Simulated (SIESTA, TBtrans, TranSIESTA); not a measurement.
**Transport through 5 layers of Pt in Cu(100), on the host's in-plane sites (relaxed at zero bias, lead layers held)**

Which level of theory is enough for the transmission of 5 layers of Pt in Cu(100), on the host's in-plane sites (relaxed at zero bias, lead layers held)? The current runs along the third cell vector; the first and last atoms are layers of the leads.

Main program and level: SIESTA 5.4.2, TranSIESTA 5.4.2 and TBtrans 5.4.2; PBE, numerical atomic orbitals (DZP), PseudoDojo norm-conserving files converted to PSML; other levels are named step by step, in the first sound run; inputs show where later runs differ.

This is a report of a sequence of runs, with most program output left out.

In doubt: a PseudoDojo file used here is known to give poor structures and forces, which bears on pressures, cells, forces and phonons.

### 1. The structure

The cell holds 18 atoms: 13 Cu and 5 Pt. Cell: a = 2.574 Å, b = 2.574 Å, c = 35.466 Å, α = 90.0°, β = 90.0°, γ = 90.0°. Regions: left electrode layer, 4 atoms (4 Cu); scattering region, 10 atoms (5 Cu and 5 Pt); right electrode layer, 4 atoms (4 Cu). The structure's axis is c.

### 2. Relaxing the channel

The cell was put together by a script, and a conductance hangs on how the channel binds, so the channel relaxes first, in a cell of fixed length. The input lists the atoms that are held; the electrode layers are among them, since they must match the electrode run.

Contents of RELAX.fdf:

```
SystemLabel RELAX
NumberOfAtoms 18
NumberOfSpecies 2
%block ChemicalSpeciesLabel
  1 29 Cu
  2 78 Pt
%endblock ChemicalSpeciesLabel
LatticeConstant 1.0 Ang
%block LatticeVectors
  2.573869 0.000000 0.000000
  0.000000 2.573869 0.000000
  0.000000 0.000000 35.466163
%endblock LatticeVectors
AtomicCoordinatesFormat Ang
%block AtomicCoordinatesAndAtomicSpecies
  0.000000 0.000000 0.910000 1
  1.286934 1.286934 2.730000 1
  0.000000 0.000000 4.550000 1
  1.286934 1.286934 6.370000 1
  0.000000 0.000000 8.190000 1
  1.286934 1.286934 10.010000 1
  0.000000 0.000000 12.100616 2
  1.286934 1.286934 14.461849 2
  0.000000 0.000000 16.823081 2
  1.286934 1.286934 19.184314 2
  0.000000 0.000000 21.545546 2
  1.286934 1.286934 23.636163 1
  0.000000 0.000000 25.456163 1
  1.286934 1.286934 27.276163 1
  0.000000 0.000000 29.096163 1
  1.286934 1.286934 30.916163 1
  0.000000 0.000000 32.736163 1
  1.286934 1.286934 34.556163 1
%endblock AtomicCoordinatesAndAtomicSpecies
XC.Functional GGA
XC.Authors PBE
PAO.BasisSize DZP
PAO.EnergyShift 0.01 Ry
PAO.SplitNorm 0.15
Mesh.Cutoff 250 Ry
ElectronicTemperature 800 K
Spin non-polarized
MaxSCFIterations 70
SCF.MustConverge true
SCF.DM.Tolerance 0.001
SCF.H.Tolerance 0.01 eV
SCF.Mixer.Method Pulay
SCF.Mixer.Weight 0.05
SCF.Mixer.History 10
WriteMullikenPop 1
%block kgrid.MonkhorstPack
  6 0 0 0.0
  0 6 0 0.0
  0 0 2 0.0
%endblock kgrid.MonkhorstPack
Diag.ParallelOverK true
MD.TypeOfRun Broyden
MD.Steps 16
MD.MaxForceTol 0.08 eV/Ang
MD.MaxDispl 0.15 Ang
Geometry.Must.Converge false
WriteForces true
WriteMDXmol true
%block Geometry.Constraints
  atom [1 -- 4]
  atom [15 -- 18]
%endblock Geometry.Constraints
```

Launch:

```console
$ OMP_NUM_THREADS=1 mpirun -n 4 siesta RELAX.fdf > relax.out
```

Elapsed: 16 min, on 4 MPI ranks of Arm Neoverse V1, shared host; peak memory 0.98 GiB.

Relaxation path:

```tsv
step	energy less that of the first step (eV)
1	0.0000
2	-0.0186
3	-0.1363
4	-0.1131
5	-0.1766
6	-0.2836
7	-0.2748
8	-0.2676
9	-0.2794
10	-0.3231
11	-0.3097
12	-0.3382
13	-0.3416
14	-0.3413
```

The atoms that moved most (Å):

```tsv
atom	dx	dy	dz	length
Cu12	0.000	0.000	-0.336	0.336
Cu6	0.000	0.000	0.325	0.325
Pt11	0.000	0.000	-0.269	0.269
Pt7	0.000	0.000	0.268	0.268
Cu13	0.000	0.000	-0.214	0.214
Cu5	0.000	0.000	0.184	0.184
Pt8	0.000	0.000	0.141	0.141
Pt10	0.000	0.000	-0.139	0.139
```

The relaxed structure:

```xyz
18
Lattice="2.5739 0.0000 0.0000 0.0000 2.5739 0.0000 0.0000 0.0000 35.4662" Properties=species:S:1:pos:R:3 pbc="T T T"
Cu    0.0000    0.0000    0.9100
Cu    1.2869    1.2869    2.7300
Cu    0.0000    0.0000    4.5500
Cu    1.2869    1.2869    6.3700
Cu    0.0000    0.0000    8.3740
Cu    1.2869    1.2869   10.3353
Pt    0.0000    0.0000   12.3689
Pt    1.2869    1.2869   14.6027
Pt    0.0000    0.0000   16.8252
Pt    1.2869    1.2869   19.0458
Pt    0.0000    0.0000   21.2767
Cu    1.2869    1.2869   23.2997
Cu    0.0000    0.0000   25.2423
Cu    1.2869    1.2869   27.1755
Cu    0.0000    0.0000   29.0962
Cu    1.2869    1.2869   30.9162
Cu    0.0000    0.0000   32.7362
Cu    1.2869    1.2869   34.5562
```

Numbers from this step:

* free energy: -84819.7725 eV
* Fermi energy: -1.339 eV
* orbitals: 342
* largest force component on a free atom: 0.05743 eV/Å
* geometry steps: 15

The path lists 14 of the run's 15 geometries; the energy of the last one is missing from the table. From the first geometry to the last the energy changes by -0.341 eV.

### 3. The electrode

This step: PBE, numerical atomic orbitals (DZP), PseudoDojo norm-conserving files converted to PSML; periodic bulk run (SIESTA 5.4.2).

System of this step: principal layer of the lead. It takes space group Fm-3m (No. 225, cubic). Conventional cell: a = 3.640 Å, b = 3.640 Å, c = 3.640 Å, α = 90.00°, β = 90.00°, γ = 90.00°. Nearest to Cu lie 12 Cu at 2.57 Å.

First the electrode alone: a periodic run of one principal layer, saved for the self-energies. Its Fermi level is the reference for all that follows.

Contents of ELEC.fdf:

```
SystemLabel ELEC
NumberOfAtoms 4
NumberOfSpecies 2
%block ChemicalSpeciesLabel
  1 29 Cu
  2 78 Pt
%endblock ChemicalSpeciesLabel
LatticeConstant 1.0 Ang
%block LatticeVectors
  2.573869 0.000000 0.000000
  0.000000 2.573869 0.000000
  0.000000 0.000000 7.280000
%endblock LatticeVectors
AtomicCoordinatesFormat Ang
%block AtomicCoordinatesAndAtomicSpecies
  0.000000 0.000000 0.910000 1
  1.286934 1.286934 2.730000 1
  0.000000 0.000000 4.550000 1
  1.286934 1.286934 6.370000 1
%endblock AtomicCoordinatesAndAtomicSpecies
XC.Functional GGA
XC.Authors PBE
PAO.BasisSize DZP
PAO.EnergyShift 0.01 Ry
PAO.SplitNorm 0.15
Mesh.Cutoff 300 Ry
ElectronicTemperature 300 K
Spin non-polarized
MaxSCFIterations 200
SCF.MustConverge true
SCF.DM.Tolerance 0.0001
SCF.H.Tolerance 0.001 eV
SCF.Mixer.Method Pulay
SCF.Mixer.Weight 0.05
SCF.Mixer.History 10
WriteMullikenPop 1
%block kgrid.MonkhorstPack
  10 0 0 0.0
  0 10 0 0.0
  0 0 14 0.0
%endblock kgrid.MonkhorstPack
Diag.ParallelOverK true
TS.HS.Save true
TS.DE.Save true
```

Launch:

```console
$ OMP_NUM_THREADS=1 mpirun -n 4 siesta ELEC.fdf > dzp.lead.out
```

It took 14 s on 4 MPI ranks; peak memory 0.69 GiB.

Numbers from this step:

| Property | Result |
| --- | --- |
| free energy | -20633.3220 eV |
| Fermi energy | -1.046 eV |
| orbitals | 76 |
| largest coupling past the next principal layer | 0 eV |

SIESTA lists orbital radii in bohr. The longest on the lead's atoms, 6.29 bohr, is 3.33 Å, so two such orbitals overlap up to 6.66 Å; the nearest atoms of layers two apart are 9.28 Å apart. The projectors of the pseudopotentials let the Hamiltonian reach a little farther than the overlap.

A principal layer may touch only the next one. The stored Hamiltonian has no element past the next layer.

### 4. Self-consistent junction, 0 V

This step: PBE, numerical atomic orbitals (DZP), PseudoDojo norm-conserving files converted to PSML; open system by non-equilibrium Green functions (TranSIESTA 5.4.2).

System of this step: 5 layers of Pt in Cu(100), on the host's in-plane sites as built, then relaxed. The cell holds 18 atoms: 13 Cu and 5 Pt. Cell: a = 2.574 Å, b = 2.574 Å, c = 35.466 Å, α = 90.0°, β = 90.0°, γ = 90.0°. Regions: left electrode layer, 4 atoms (4 Cu); scattering region, 10 atoms (5 Cu and 5 Pt); right electrode layer, 4 atoms (4 Cu). The structure's axis is c.

Now the junction itself. A periodic cycle gives a start, then the density is found from Green functions with open boundaries, summed on a complex contour that starts below the deepest valence shell.

Contents of DEV.fdf:

```
SystemLabel DEV
NumberOfAtoms 18
NumberOfSpecies 2
%block ChemicalSpeciesLabel
  1 29 Cu
  2 78 Pt
%endblock ChemicalSpeciesLabel
LatticeConstant 1.0 Ang
%block LatticeVectors
  2.573869 0.000000 0.000000
  0.000000 2.573869 0.000000
  0.000000 0.000000 35.466163
%endblock LatticeVectors
AtomicCoordinatesFormat Ang
%block AtomicCoordinatesAndAtomicSpecies
  0.000000 0.000000 0.910000 1
  1.286934 1.286934 2.730000 1
  0.000000 0.000000 4.550000 1
  1.286934 1.286934 6.370000 1
  -0.000001 -0.000000 8.373963 1
  1.286935 1.286934 10.335289 1
  0.000000 0.000000 12.368852 2
  1.286934 1.286934 14.602662 2
  -0.000000 -0.000000 16.825215 2
  1.286934 1.286934 19.045802 2
  -0.000001 -0.000001 21.276687 2
  1.286934 1.286934 23.299674 1
  0.000000 -0.000000 25.242263 1
  1.286935 1.286935 27.175530 1
  0.000000 0.000000 29.096163 1
  1.286934 1.286934 30.916163 1
  0.000000 0.000000 32.736163 1
  1.286934 1.286934 34.556163 1
%endblock AtomicCoordinatesAndAtomicSpecies
XC.Functional GGA
XC.Authors PBE
PAO.BasisSize DZP
PAO.EnergyShift 0.01 Ry
PAO.SplitNorm 0.15
Mesh.Cutoff 300 Ry
ElectronicTemperature 300 K
Spin non-polarized
MaxSCFIterations 200
SCF.MustConverge true
SCF.DM.Tolerance 0.002
SCF.H.Tolerance 0.03 eV
TS.SCF.DM.Tolerance 0.0001
TS.SCF.H.Tolerance 2.205e-04 Ry
SCF.Mixer.Method Pulay
SCF.Mixer.Weight 0.05
SCF.Mixer.History 10
WriteMullikenPop 1
%block kgrid.MonkhorstPack
  10 0 0 0.0
  0 10 0 0.0
  0 0 2 0.0
%endblock kgrid.MonkhorstPack
%block TS.Elecs
  Left
  Right
%endblock TS.Elecs
%block TS.Elec.Left
  HS ELEC.TSHS
  DM-init bulk
  chemical-potential Left
  semi-inf-direction -A3
  electrode-position 1
  bulk true
  Eta 0.0001 eV
  Out-of-core true
  tbt.Out-of-core false
%endblock TS.Elec.Left
%block TS.Elec.Right
  HS ELEC.TSHS
  DM-init bulk
  chemical-potential Right
  semi-inf-direction +A3
  electrode-position end -1
  bulk true
  Eta 0.0001 eV
  Out-of-core true
  tbt.Out-of-core false
%endblock TS.Elec.Right
%block TS.ChemPots
  Left
  Right
%endblock TS.ChemPots
%block TS.ChemPot.Left
  mu V/2
  contour.eq
    begin
      C-Left
      T-Left
    end
%endblock TS.ChemPot.Left
%block TS.Contour.C-Left
  part circle
  from -130.0 eV + V/2 to -10 kT + V/2
  points 40
  method g-legendre
%endblock TS.Contour.C-Left
%block TS.Contour.T-Left
  part tail
  from prev to inf
  points 10
  method g-fermi
%endblock TS.Contour.T-Left
%block TS.ChemPot.Right
  mu -V/2
  contour.eq
    begin
      C-Right
      T-Right
    end
%endblock TS.ChemPot.Right
%block TS.Contour.C-Right
  part circle
  from -130.0 eV - V/2 to -10 kT - V/2
  points 40
  method g-legendre
%endblock TS.Contour.C-Right
%block TS.Contour.T-Right
  part tail
  from prev to inf
  points 10
  method g-fermi
%endblock TS.Contour.T-Right
TS.Elecs.Neglect.Principal true
TS.Contours.Eq.Pole 2.5 eV
%block TS.Contours.nEq
  neq
%endblock TS.Contours.nEq
%block TS.Contour.nEq.neq
  part line
  from -|V|/2 - 5 kT to |V|/2 + 5 kT
  delta 0.02 eV
  method mid-rule
%endblock TS.Contour.nEq.neq
Diag.ParallelOverK true
SaveElectrostaticPotential true
DM.UseSaveDM true
SolutionMethod transiesta
TS.Voltage 0 eV
TS.SCF.dQ.Converge false
TS.Contours.nEq.Eta 0.005 eV
```

Launch:

```console
$ OMP_NUM_THREADS=1 mpirun -n 4 siesta DEV.fdf > dzp.scf0.out
```

The job ended after 27 min (4 MPI ranks; peak memory 0.95 GiB).

The run stopped without converging, so none of its numbers is a property of the system.

The cycle did not converge within its cap.

### 5. Self-consistent junction, 0 V, case periodic cell

This step: PBE, numerical atomic orbitals (DZP), PseudoDojo norm-conserving files converted to PSML; periodic run of the junction (SIESTA 5.4.2).

Changed here: periodic cell. A periodic run needs no contour and no self-energies in its cycle; at zero bias it agrees with the open one where the leads screen well.

DEV.fdf: that of step 4 with these lines changed.

```diff
@@ -44,6 +44,4 @@
 SCF.MustConverge true
-SCF.DM.Tolerance 0.002
-SCF.H.Tolerance 0.03 eV
-TS.SCF.DM.Tolerance 0.0001
-TS.SCF.H.Tolerance 2.205e-04 Ry
+SCF.DM.Tolerance 0.0001
+SCF.H.Tolerance 0.001 eV
 SCF.Mixer.Method Pulay
@@ -141,5 +139,3 @@
 DM.UseSaveDM true
-SolutionMethod transiesta
-TS.Voltage 0 eV
-TS.SCF.dQ.Converge false
-TS.Contours.nEq.Eta 0.005 eV
+SolutionMethod diagon
+TS.HS.Save true
```

Launch:

```console
$ OMP_NUM_THREADS=1 mpirun -n 4 siesta DEV.fdf > periodic.scf0.out
```

Run time: 3.5 min. Hardware: 4 MPI ranks; peak memory 0.95 GiB.

Counted from each run's Fermi level, the end layer's on-site energies lie 0.066 eV from those of the bulk electrode, a step that scatters a little.

### 6. Transmission at zero bias

This step: PBE, numerical atomic orbitals (DZP), PseudoDojo norm-conserving files converted to PSML; Hamiltonian of the periodic cell between leads' self-energies (TBtrans 5.4.2).

T(E) comes from the Green function of the saved Hamiltonian with both leads attached, energy by energy.

Contents of TBT.fdf:

```
TS.Voltage 0 eV
TBT.HS DEV.TSHS
%block TBT.k
  20 0 0 0.0
  0 20 0 0.0
  0 0 1 0.0
%endblock TBT.k
%block TBT.Contour.line
  from -0.62 eV to 0.62 eV
  delta 0.04 eV
  method mid-rule
%endblock TBT.Contour.line
TBT.T.Bulk true
TBT.DOS.Gf true
TBT.T.Eig 0
TBT.Elecs.Eta 0.0001 eV
%include DEV.fdf
```

Launch:

```console
$ OMP_NUM_THREADS=1 mpirun -n 4 tbtrans TBT.fdf > periodic.tbt0.out
```

Run time: 85 s. Hardware: 4 MPI ranks; peak memory 0.18 GiB.

Numbers from this step:

- transmission at the Fermi level: 0.5718
- open channels of the lead: 0.8922
- conductance: 0.5737 G₀
- conductance per area: 6.71e14 S/m²

One spin. Table of transmission by energy, zero at the Fermi level:

```tsv
energy (eV)	transmission
-0.600	0.497
-0.560	0.509
-0.520	0.556
-0.480	0.507
-0.440	0.487
-0.360	0.553
-0.320	0.537
-0.240	0.538
-0.200	0.498
-0.160	0.529
-0.080	0.588
-0.040	0.602
0.000	0.572
0.040	0.560
0.080	0.549
0.160	0.508
0.200	0.527
0.240	0.560
0.280	0.571
0.320	0.553
0.360	0.554
0.440	0.558
0.480	0.564
0.520	0.571
0.560	0.562
0.600	0.553
```

At the mean Fermi level; k in fractions of b1, b2. Transmission by k, the first 40 of 202 rows:

```tsv
k1	k2	weight	t
-0.45	0	0.005	0.4787
-0.4	0	0.005	0.1059
-0.35	0	0.005	0.943
-0.3	0	0.005	0.976
-0.25	0	0.005	0.9866
-0.2	0	0.005	0.9996
-0.15	0	0.005	0.9077
-0.1	0	0.005	0.5933
-0.05	0	0.005	0.9866
0	0	0.0025	0.3706
0.5	0	0.0025	1.58e-9
-0.45	0.05	0.005	0.4332
-0.4	0.05	0.005	0.9973
-0.35	0.05	0.005	0.8829
-0.3	0.05	0.005	0.9388
-0.25	0.05	0.005	0.987
-0.2	0.05	0.005	0.9985
-0.15	0.05	0.005	0.9366
-0.1	0.05	0.005	0.5446
-0.05	0.05	0.005	0.9047
0	0.05	0.005	0.9866
0.05	0.05	0.005	0.9047
0.1	0.05	0.005	0.5446
0.15	0.05	0.005	0.9366
0.2	0.05	0.005	0.9985
0.25	0.05	0.005	0.987
0.3	0.05	0.005	0.9388
0.35	0.05	0.005	0.8829
0.4	0.05	0.005	0.9973
0.45	0.05	0.005	0.4332
0.5	0.05	0.005	1.39e-11
-0.45	0.1	0.005	0.08724
-0.4	0.1	0.005	0.5455
-0.35	0.1	0.005	0.9725
-0.3	0.1	0.005	0.9418
-0.25	0.1	0.005	0.9106
-0.2	0.1	0.005	0.892
-0.15	0.1	0.005	0.8508
-0.1	0.1	0.005	0.7564
-0.05	0.1	0.005	0.5446
```

Mulliken DOS an atom, one spin over height of the atomic layer and energy from the Fermi level.

Values in states/eV, 22 rows by 10 columns, each cell a mean:
```
0.53 0.07 0.14 0.14 0.13 0.14 0.15 0.12 0.11 0.40
0.39 0.07 0.14 0.13 0.11 0.14 0.15 0.12 0.13 0.41
0.32 0.07 0.15 0.13 0.11 0.14 0.15 0.12 0.12 0.31
0.30 0.07 0.14 0.13 0.12 0.14 0.15 0.11 0.12 0.26
0.31 0.07 0.14 0.14 0.12 0.14 0.15 0.11 0.12 0.24
0.32 0.08 0.48 0.29 1.22 0.29 0.47 0.14 0.14 0.25
0.34 0.08 0.59 0.42 1.51 0.41 0.58 0.15 0.15 0.32
0.37 0.08 0.26 0.32 0.27 0.33 0.27 0.12 0.12 0.26
0.40 0.07 0.24 0.27 0.27 0.27 0.24 0.13 0.12 0.28
0.37 0.08 0.32 0.28 0.27 0.28 0.31 0.13 0.11 0.18
0.35 0.08 0.39 0.40 0.53 0.41 0.39 0.13 0.11 0.19
0.73 0.03 0.41 0.36 0.54 0.36 0.41 0.14 0.11 0.19
0.74 0.00 0.31 0.42 0.36 0.41 0.31 0.23 0.16 0.89
0.63 0.04 0.44 0.67 0.59 0.66 0.43 0.35 0.21 1.68
0.56 0.07 0.59 0.60 0.56 0.59 0.58 0.16 0.12 0.26
0.40 0.13 0.94 0.62 0.55 0.61 0.94 0.17 0.12 0.43
0.26 0.23 1.04 1.15 0.74 1.15 1.03 0.25 0.12 0.28
0.33 0.33 1.68 1.01 0.92 1.01 1.62 0.34 0.19 0.37
0.27 0.21 0.86 0.93 1.09 0.94 0.87 0.23 0.12 0.29
0.27 0.24 0.84 0.81 0.73 0.81 0.84 0.25 0.13 0.37
0.28 0.19 0.55 0.44 0.53 0.44 0.54 0.21 0.14 0.30
0.25 0.18 0.52 0.47 0.49 0.46 0.51 0.19 0.12 0.23
```
Columns: height of the atomic layer (Å) from 8.37 to 27.2 (not evenly spaced); rows upwards: energy from the Fermi level (eV) from -0.6 to 0.6.

One spin. Table of open channels of the lead by energy, zero at the Fermi level:

```tsv
energy (eV)	open channels of the lead
-0.600	0.832
-0.560	0.852
-0.520	0.852
-0.480	0.862
-0.440	0.862
-0.400	0.882
-0.360	0.882
-0.320	0.882
-0.280	0.882
-0.240	0.882
-0.200	0.852
-0.160	0.852
-0.120	0.892
-0.080	0.892
-0.040	0.912
0.000	0.892
0.040	0.892
0.080	0.892
0.120	0.912
0.160	0.912
0.200	0.912
0.240	0.912
0.280	0.932
0.320	0.952
0.360	0.952
0.400	0.952
0.440	0.952
0.480	0.952
0.520	0.952
0.560	0.972
0.600	0.972
```

One spin; device region. Density of states, device against energy, zero at the Fermi level; read off at these points:

energy (eV), density of states, device (states/eV) and a bar from the least value:
```
   -0.600       3.19 #######
   -0.560       4.02 ##########
   -0.480       5.38 ################
   -0.440       6.43 ####################
   -0.360       8.78 ##############################
   -0.320       7.76 ##########################
   -0.240       6.07 ###################
   -0.200       3.78 #########
   -0.160       4.31 ###########
   -0.120       7.21 #######################
   -0.080       2.80 #####
   -0.040       3.34 #######
    0.000       3.12 #######
    0.040       2.91 ######
    0.080       2.26 ###
    0.160       2.23 ###
    0.200       2.45 ####
    0.240       2.33 ###
    0.280       8.06 ###########################
    0.320       1.60 
    0.360       1.54 
    0.440       1.57 
    0.480       1.62 
    0.560       1.91 ##
    0.600       1.92 ##
```

The conductance is 0.574 G0. The layers next to the electrodes carry up to 3.5 times the density of states of their neighbours, as a mean over the energy window, which a clean join to the bulk electrodes would not give, so these densities of states aren't the junction's own. In two junctions of this kind that were run again with their own Hamiltonian in the electrode layers, the excess vanished and the conductance moved by 4 and 5 % (one of them with a smaller broadening too); single k-points can move more. By hand: With G0 = 2e²/h = 77.48 µS, G = 0.574 × 77.48 µS = 44.4 µS, a resistance of 22.5 kΩ a cell. Per area that is a resistance of 0.00149 Ω µm², or 0.537 fΩ m² once the contact resistance of the lead's 0.8969 channels (thermal mean) is taken off.

### 7. The junction at zero bias, case basis SZP, periodic cell

This step: PBE, numerical atomic orbitals (SZP), PseudoDojo norm-conserving files converted to PSML; periodic run of the junction (SIESTA 5.4.2).

Changed here: basis SZP, periodic cell. A smaller basis is cheaper as a rule and a larger one more complete; the conductance shows what that is worth. The electrode was run again at this level first.

DEV.fdf: that of step 5 with these lines changed.

```diff
@@ -36,3 +36,3 @@
 XC.Authors PBE
-PAO.BasisSize DZP
+PAO.BasisSize SZP
 PAO.EnergyShift 0.01 Ry
```

Launch:

```console
$ OMP_NUM_THREADS=1 mpirun -n 4 siesta DEV.fdf > szp.scf0.out
```

Wall time 95 s (4 MPI ranks); peak memory 0.85 GiB.

Counted from each run's Fermi level, the end layer's on-site energies lie 0.083 eV from those of the bulk electrode, a step that scatters a little. The largest force on an atom between the electrode layers is 0.30 eV/Å.

(Part 1 of 2 ends here.)

[Logs are printed without paths, hosts, clocks, repeated set-up lines and the standing remarks that a program may print on its own settings, such as how far it seeks lower states.]

[Hosts, paths, dates, database ids (printed as entryN), source tags and the programs' standing remarks are cut or masked in the printed files.]
